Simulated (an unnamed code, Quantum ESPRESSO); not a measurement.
# BN in line between two Mg chains: ballistic transmission, part 2 of 4

How well does the junction conduct in the ballistic limit? It is: BN in line between two Mg chains.

Quantum ESPRESSO 7.5; plane-wave DFT, PBE, GBRV ultrasoft pseudopotentials; cross-check by the unnamed code with PAW datasets.

So far. Step 2 (Ground state): The run needed 23 iterations to bring the estimated error under 1e-07 Ry; the largest force on any atom, held or free, is 1.00 eV/Å.

## Step 3: Transmission with pwcond.x

Level of this step: transmission by pwcond, lead and junction from one cell; plane-wave DFT, PBE, GBRV ultrasoft pseudopotentials (Quantum ESPRESSO).

prefixt takes both regions from one run: the lead from 0 to bdl, the scattering region from bdl to bds (units of alat). ikind = 1 puts the same lead on both sides. The program's T_tot counts both spins in a run without spin; the tables below give T per spin.

File cond.in:

```
&inputcond
  outdir = './out'
  prefixt = 'scf'
  tran_file = 'cond.dat'
  bdl = 0.8000000000
  bds = 4.3324800000
  ikind = 1
  ewind = 4.0
  epsproj = 1e-05
  nz1 = 7
  energy0 = 2.0
  denergy = -0.1
/
1
  0.00000000 0.00000000 1.00000000
41
```

Run with:

```sh
> OMP_NUM_THREADS=1 mpirun -n 2 pwcond.x -in cond.in > cond.out
```

What it wrote:

```text
[banner, memory and clock lines left out]
Program PWCOND v.7.5 starts

          URL

     ./out/scf.save/

     IMPORTANT: XC functional enforced from input :
     Exchange-correlation= PBE
                           (   1   4   3   4   0   0   0)
     Any further DFT definition will be discarded
     Please, verify this is what you really want

     negative rho (up, down):  5.254E-06 0.000E+00
     Reading collected, re-writing distributed wavefunctions

===== INPUT FILE containing all the regions =====

     GEOMETRY:

     lattice parameter (alat)  =      14.1729  a.u.
     the volume                =   12334.3696 (a.u.)^3
     the cross section         =     200.8724 (a.u.)^2
     l of the unit cell        =       4.3325 (alat)
     number of atoms/cell      =           12
     number of atomic types    =            3

     crystal axes: (cart. coord. in units of alat)
               a(1) = (  1.0000  0.0000  0.0000 )
               a(2) = (  0.0000  1.0000  0.0000 )
               a(3) = (  0.0000  0.0000  4.3325 )

   Cartesian axes

     site n.     atom                  positions (alat units)
          1        Mg     tau(  1)=(  0.5000  0.5000  4.3325  )
          2        Mg     tau(  2)=(  0.5000  0.5000  0.4000  )
          3        Mg     tau(  3)=(  0.5000  0.5000  0.8000  )
          4        Mg     tau(  4)=(  0.5000  0.5000  1.2000  )
          5        Mg     tau(  5)=(  0.5000  0.5000  1.6000  )
          6        B      tau(  6)=(  0.5000  0.5000  1.8946  )
          7        N      tau(  7)=(  0.5000  0.5000  2.0652  )
          8        Mg     tau(  8)=(  0.5000  0.5000  2.3325  )
          9        Mg     tau(  9)=(  0.5000  0.5000  2.7325  )
         10        Mg     tau( 10)=(  0.5000  0.5000  3.1325  )
         11        Mg     tau( 11)=(  0.5000  0.5000  3.5325  )
         12        Mg     tau( 12)=(  0.5000  0.5000  3.9325  )

     nr1s                      =           54
     nr2s                      =           54
     nr3s                      =          240
     nr1sx                     =           54
     nr2sx                     =           54
     nr3sx                     =          240
     nr1                       =           60
     nr2                       =           60
     nr3                       =          256
     nr1x                      =           60
     nr2x                      =           60
     nr3x                      =          256

 _______________________________
  Radii of nonlocal spheres:

     type       ibeta     ang. mom.          radius (alat units)
       Mg         1         0                    0.1069
       Mg         2         0                    0.1069
       Mg         3         0                    0.1069
       Mg         4         1                    0.1069
       Mg         5         1                    0.1069
       Mg         6         2                    0.1069
       Mg         7         2                    0.1069
       B          1         0                    0.0882
       B          2         0                    0.0882
       B          3         1                    0.0882
       B          4         1                    0.0882
       N          1         0                    0.0853
       N          2         0                    0.0853
       N          3         1                    0.0853
       N          4         1                    0.0853
----- General information -----

--- T calc. with identical leads (ikind=1) ---

     nrx                       =           54
     nry                       =           54
     nz1                       =            7

     energy0               =         2.0E+00
     denergy               =        -1.0E-01
     nenergy               =         41
     ecut2d                =         3.4E+01
     ewind                 =         4.0E+00
     epsproj               =         1.0E-05

     number of k_|| points=    1
                       cryst. coord.
        k(    1) = (   0.0000000   0.0000000), wk =   1.0000000
----- Information about left/right lead -----

     nocros                   =           19
     noins                    =           19
     norb                     =           57
     norbf                    =          187
     nrz                      =           44

      iorb      type   ibeta   ang. mom.   m       position (alat)
        1        1       1        0        1   taunew(   1)=(  0.5000  0.5000  0.0000)
        2        1       2        0        1   taunew(   2)=(  0.5000  0.5000  0.0000)
        3        1       3        0        1   taunew(   3)=(  0.5000  0.5000  0.0000)
        4        1       4        1        1   taunew(   4)=(  0.5000  0.5000  0.0000)
        5        1       4        1        2   taunew(   5)=(  0.5000  0.5000  0.0000)
        6        1       4        1        3   taunew(   6)=(  0.5000  0.5000  0.0000)
        7        1       5        1        1   taunew(   7)=(  0.5000  0.5000  0.0000)
        8        1       5        1        2   taunew(   8)=(  0.5000  0.5000  0.0000)
        9        1       5        1        3   taunew(   9)=(  0.5000  0.5000  0.0000)
       10        1       6        2        1   taunew(  10)=(  0.5000  0.5000  0.0000)
       11        1       6        2        2   taunew(  11)=(  0.5000  0.5000  0.0000)
       12        1       6        2        3   taunew(  12)=(  0.5000  0.5000  0.0000)
       13        1       6        2        4   taunew(  13)=(  0.5000  0.5000  0.0000)
       14        1       6        2        5   taunew(  14)=(  0.5000  0.5000  0.0000)
       15        1       7        2        1   taunew(  15)=(  0.5000  0.5000  0.0000)
       16        1       7        2        2   taunew(  16)=(  0.5000  0.5000  0.0000)
       17        1       7        2        3   taunew(  17)=(  0.5000  0.5000  0.0000)
       18        1       7        2        4   taunew(  18)=(  0.5000  0.5000  0.0000)
       19        1       7        2        5   taunew(  19)=(  0.5000  0.5000  0.0000)
       20        1       1        0        1   taunew(  20)=(  0.5000  0.5000  0.4000)
       21        1       2        0        1   taunew(  21)=(  0.5000  0.5000  0.4000)
       22        1       3        0        1   taunew(  22)=(  0.5000  0.5000  0.4000)
       23        1       4        1        1   taunew(  23)=(  0.5000  0.5000  0.4000)
       24        1       4        1        2   taunew(  24)=(  0.5000  0.5000  0.4000)
       25        1       4        1        3   taunew(  25)=(  0.5000  0.5000  0.4000)
       26        1       5        1        1   taunew(  26)=(  0.5000  0.5000  0.4000)
       27        1       5        1        2   taunew(  27)=(  0.5000  0.5000  0.4000)
[...]
186        1       7        2        4   taunew( 186)=(  0.5000  0.5000  3.5325)
      187        1       7        2        5   taunew( 187)=(  0.5000  0.5000  3.5325)
 ngper, shell number =          545          70
 ngper, n2d =          545         158
---  E-Ef =    2.0000000  k =    0.0000000   0.0000000
---  ie =          1  ik =          1
 Nchannels of the left tip =            4
 Right moving states:
   k1(2pi/a)   k2(2pi/a)   E-Ef (eV)
   0.2021671  -0.0000366   2.0000000
   0.3103484  -0.0000149   2.0000000
  -0.3348998   0.0000000   2.0000000
  -0.3348998   0.0000000   2.0000000
 Left moving states:
   k1(2pi/a)   k2(2pi/a)   E-Ef (eV)
  -0.2021671  -0.0000366   2.0000000
  -0.3103484  -0.0000149   2.0000000
   0.3349014   0.0000000   2.0000000
   0.3349014   0.0000000   2.0000000

 to transmit
 Band j to band i transmissions and reflections:
    j         i     |T_ij|^2    |R_ij|^2

    1 -->     1     0.03040     0.91695
    1 -->     2     0.00135     0.05130
    1 -->     3     0.00000     0.00000
    1 -->     4     0.00000     0.00000
   Total T_j, R_j =    0.03175  0.96825

    2 -->     1     0.02125     0.05130
    2 -->     2     0.00728     0.92017
    2 -->     3     0.00000     0.00000
    2 -->     4     0.00000     0.00000
   Total T_j, R_j =    0.02853  0.97147

    3 -->     1     0.00000     0.00000
    3 -->     2     0.00000     0.00000
    3 -->     3     0.21020     0.57331
    3 -->     4     0.00000     0.21650
   Total T_j, R_j =    0.21020  0.78980

    4 -->     1     0.00000     0.00000
    4 -->     2     0.00000     0.00000
    4 -->     3     0.00000     0.21650
    4 -->     4     0.21020     0.57331
   Total T_j, R_j =    0.21020  0.78980

E-Ef(ev), T(x2 spins) =    2.0000000   0.9613564
---  E-Ef =    1.9000000  k =    0.0000000   0.0000000
---  ie =          2  ik =          1
 Nchannels of the left tip =            4
 Right moving states:
   k1(2pi/a)   k2(2pi/a)   E-Ef (eV)
   0.1905982  -0.0000369   1.9000000
   0.2678284  -0.0000150   1.9000000
  -0.3541104   0.0000000   1.9000000
  -0.3541104   0.0000000   1.9000000
 Left moving states:
   k1(2pi/a)   k2(2pi/a)   E-Ef (eV)
  -0.1905982  -0.0000369   1.9000000
  -0.2678284  -0.0000150   1.9000000
   0.3541105   0.0000000   1.9000000
   0.3541105   0.0000000   1.9000000

 to transmit
 Band j to band i transmissions and reflections:
    j         i     |T_ij|^2    |R_ij|^2

    1 -->     1     0.03558     0.93189
    1 -->     2     0.00094     0.03158
    1 -->     3     0.00000     0.00000
    1 -->     4     0.00000     0.00000
   Total T_j, R_j =    0.03652  0.96348

    2 -->     1     0.01095     0.03158
    2 -->     2     0.00288     0.95458
    2 -->     3     0.00000     0.00000
    2 -->     4     0.00000     0.00000
   Total T_j, R_j =    0.01383  0.98617

    3 -->     1     0.00000     0.00000
    3 -->     2     0.00000     0.00000
    3 -->     3     0.18284     0.81676
    3 -->     4     0.00000     0.00040
   Total T_j, R_j =    0.18284  0.81716

    4 -->     1     0.00000     0.00000
    4 -->     2     0.00000     0.00000
    4 -->     3     0.00000     0.00040
    4 -->     4     0.18284     0.81676
   Total T_j, R_j =    0.18284  0.81716

E-Ef(ev), T(x2 spins) =    1.9000000   0.8320580
---  E-Ef =    1.8000000  k =    0.0000000   0.0000000
---  ie =          3  ik =          1
 Nchannels of the left tip =            4
 Right moving states:
   k1(2pi/a)   k2(2pi/a)   E-Ef (eV)
   0.1789715  -0.0000371   1.8000000
   0.2173566  -0.0000153   1.8000000
  -0.3738975   0.0000000   1.8000000
  -0.3738975   0.0000000   1.8000000
 Left moving states:
   k1(2pi/a)   k2(2pi/a)   E-Ef (eV)
  -0.1789715  -0.0000371   1.8000000
  -0.2173566  -0.0000153   1.8000000
   0.3738992   0.0000000   1.8000000
   0.3738992   0.0000000   1.8000000

 to transmit
 Band j to band i transmissions and reflections:
    j         i     |T_ij|^2    |R_ij|^2

    1 -->     1     0.04030     0.94230
    1 -->     2     0.00061     0.01679
    1 -->     3     0.00000     0.00000
    1 -->     4     0.00000     0.00000
   Total T_j, R_j =    0.04091  0.95909

    2 -->     1     0.00530     0.01679
    2 -->     2     0.00085     0.97707
    2 -->     3     0.00000     0.00000
    2 -->     4     0.00000     0.00000
   Total T_j, R_j =    0.00614  0.99386

    3 -->     1     0.00000     0.00000
    3 -->     2     0.00000     0.00000
    3 -->     3     0.15620     0.04136
    3 -->     4     0.00000     0.80244
   Total T_j, R_j =    0.15620  0.84380

    4 -->     1     0.00000     0.00000
    4 -->     2     0.00000     0.00000
    4 -->     3     0.00000     0.80244
    4 -->     4     0.15620     0.04136
   Total T_j, R_j =    0.15620  0.84380

E-Ef(ev), T(x2 spins) =    1.8000000   0.7189023
[... further energies and points left out ...]
---  E-Ef =   -1.8000000  k =    0.0000000   0.0000000
---  ie =         39  ik =          1
 Nchannels of the left tip =            1
 Right moving states:
   k1(2pi/a)   k2(2pi/a)   E-Ef (eV)
  -0.2927628  -0.0000500  -1.8000000
 Left moving states:
   k1(2pi/a)   k2(2pi/a)   E-Ef (eV)
   0.2927628  -0.0000500  -1.8000000

 to transmit
 Band j to band i transmissions and reflections:
    j         i     |T_ij|^2    |R_ij|^2

    1 -->     1     0.08171     0.91829
   Total T_j, R_j =    0.08171  0.91829

E-Ef(ev), T(x2 spins) =   -1.8000000   0.1634121
---  E-Ef =   -1.9000000  k =    0.0000000   0.0000000
---  ie =         40  ik =          1
 Nchannels of the left tip =            1
 Right moving states:
   k1(2pi/a)   k2(2pi/a)   E-Ef (eV)
  -0.3105626  -0.0000503  -1.9000000
 Left moving states:
   k1(2pi/a)   k2(2pi/a)   E-Ef (eV)
   0.3105625  -0.0000503  -1.9000000

 to transmit
 Band j to band i transmissions and reflections:
    j         i     |T_ij|^2    |R_ij|^2

    1 -->     1     0.08617     0.91383
   Total T_j, R_j =    0.08617  0.91383

E-Ef(ev), T(x2 spins) =   -1.9000000   0.1723483
---  E-Ef =   -2.0000000  k =    0.0000000   0.0000000
---  ie =         41  ik =          1
 Nchannels of the left tip =            1
 Right moving states:
   k1(2pi/a)   k2(2pi/a)   E-Ef (eV)
  -0.3287804  -0.0000507  -2.0000000
 Left moving states:
   k1(2pi/a)   k2(2pi/a)   E-Ef (eV)
   0.3287804  -0.0000507  -2.0000000

 to transmit
 Band j to band i transmissions and reflections:
    j         i     |T_ij|^2    |R_ij|^2

    1 -->     1     0.09089     0.90911
   Total T_j, R_j =    0.09089  0.90911

E-Ef(ev), T(x2 spins) =   -2.0000000   0.1817708
   T_tot     2.00000      0.96136E+00
   T_tot     1.90000      0.83206E+00
   T_tot     1.80000      0.71890E+00
   T_tot     1.70000      0.61896E+00
   T_tot     1.60000      0.53244E+00
   T_tot     1.50000      0.46394E+00
   T_tot     1.40000      0.41297E+00
   T_tot     1.30000      0.40295E+00
   T_tot     1.20000      0.21801E+00
   T_tot     1.10000      0.23534E+00
   T_tot     1.00000      0.20306E+00
   T_tot     0.90000      0.16564E+00
   T_tot     0.80000      0.13035E+00
   T_tot     0.70000      0.90601E-01
   T_tot     0.60000      0.14805E-01
   T_tot     0.50000      0.71112E-02
   T_tot     0.40000      0.24588E-02
   T_tot     0.30000      0.62359E-03
   T_tot     0.20000      0.00000E+00
   T_tot     0.10000      0.00000E+00
   T_tot    -0.00000      0.00000E+00
   T_tot    -0.10000      0.00000E+00
   T_tot    -0.20000      0.25342E-01
   T_tot    -0.30000      0.50858E-01
   T_tot    -0.40000      0.68718E-01
   T_tot    -0.50000      0.82513E-01
   T_tot    -0.60000      0.93763E-01
   T_tot    -0.70000      0.10315E+00
   T_tot    -0.80000      0.11097E+00
   T_tot    -0.90000      0.11742E+00
   T_tot    -1.00000      0.12266E+00
   T_tot    -1.10000      0.12696E+00
   T_tot    -1.20000      0.13068E+00
   T_tot    -1.30000      0.13426E+00
   T_tot    -1.40000      0.13815E+00
   T_tot    -1.50000      0.14278E+00
   T_tot    -1.60000      0.14847E+00
   T_tot    -1.70000      0.15536E+00
   T_tot    -1.80000      0.16341E+00
   T_tot    -1.90000      0.17235E+00
   T_tot    -2.00000      0.18177E+00

Note: The following floating-point exceptions are signalling: IEEE_UNDERFLOW_FLAG
Note: The following floating-point exceptions are signalling: IEEE_UNDERFLOW_FLAG
```

Read from the output:

| Property | Result |
| --- | --- |
| lead channels at the Fermi level, one spin | 0 |
| transmission at the Fermi level, one spin | 0 |
| conductance | 0 G₀ |

Per spin. Table of open channels by energy, zero at the Fermi level:

energy (eV), open channels and a bar:
```
    -2.00       1.00 ########
    -1.80       1.00 ########
    -1.60       1.00 ########
    -1.40       1.00 ########
    -1.20       1.00 ########
    -1.00       1.00 ########
    -0.90       1.00 ########
    -0.70       1.00 ########
    -0.50       1.00 ########
    -0.30       1.00 ########
    -0.10       0.00 
     0.00       0.00 
     0.10       0.00 
     0.30       2.00 ###############
     0.50       2.00 ###############
     0.70       3.00 ######################
     0.90       3.00 ######################
     1.00       3.00 ######################
     1.20       3.00 ######################
     1.40       3.00 ######################
     1.60       3.00 ######################
     1.80       4.00 ##############################
     2.00       4.00 ##############################
```

Per spin. The transmission by energy, zero at the Fermi level:

```
energy (eV)  transmission
      -2.00        0.0909
      -1.90        0.0862
      -1.80        0.0817
      -1.70        0.0777
      -1.60        0.0742
      -1.50        0.0714
      -1.40        0.0691
      -1.20        0.0653
      -1.10        0.0635
      -1.00        0.0613
      -0.90        0.0587
      -0.80        0.0555
      -0.70        0.0516
      -0.60        0.0469
      -0.50        0.0413
      -0.40        0.0344
      -0.30        0.0254
      -0.20        0.0127
      -0.10             0
       0.00             0
       0.10             0
       0.20             0
       0.30        3.1e-4
       0.40       0.00123
       0.50       0.00356
       0.60       0.00740
       0.70        0.0453
       0.80        0.0652
       0.90        0.0828
       1.00         0.102
       1.10         0.118
       1.20         0.109
       1.40         0.206
       1.50         0.232
       1.60         0.266
       1.70         0.309
       1.80         0.359
       1.90         0.416
       2.00         0.481
```

At no point does T exceed the number of channels.

[end of part 2 of 4]

[Logs are printed without paths, hosts, clocks, repeated set-up lines and the standing remarks that a program may print on its own settings, such as how far it seeks lower states.]

[Hosts, paths, dates, database ids (printed as entryN), source tags and the programs' standing remarks are cut or masked in the printed files.]

[Maps of the electrostatic potential energy from the unnamed code leave out the sawtooth potential of an applied field or a dipole correction, so their vacuum need not be flat; planar profiles and work functions include it.]
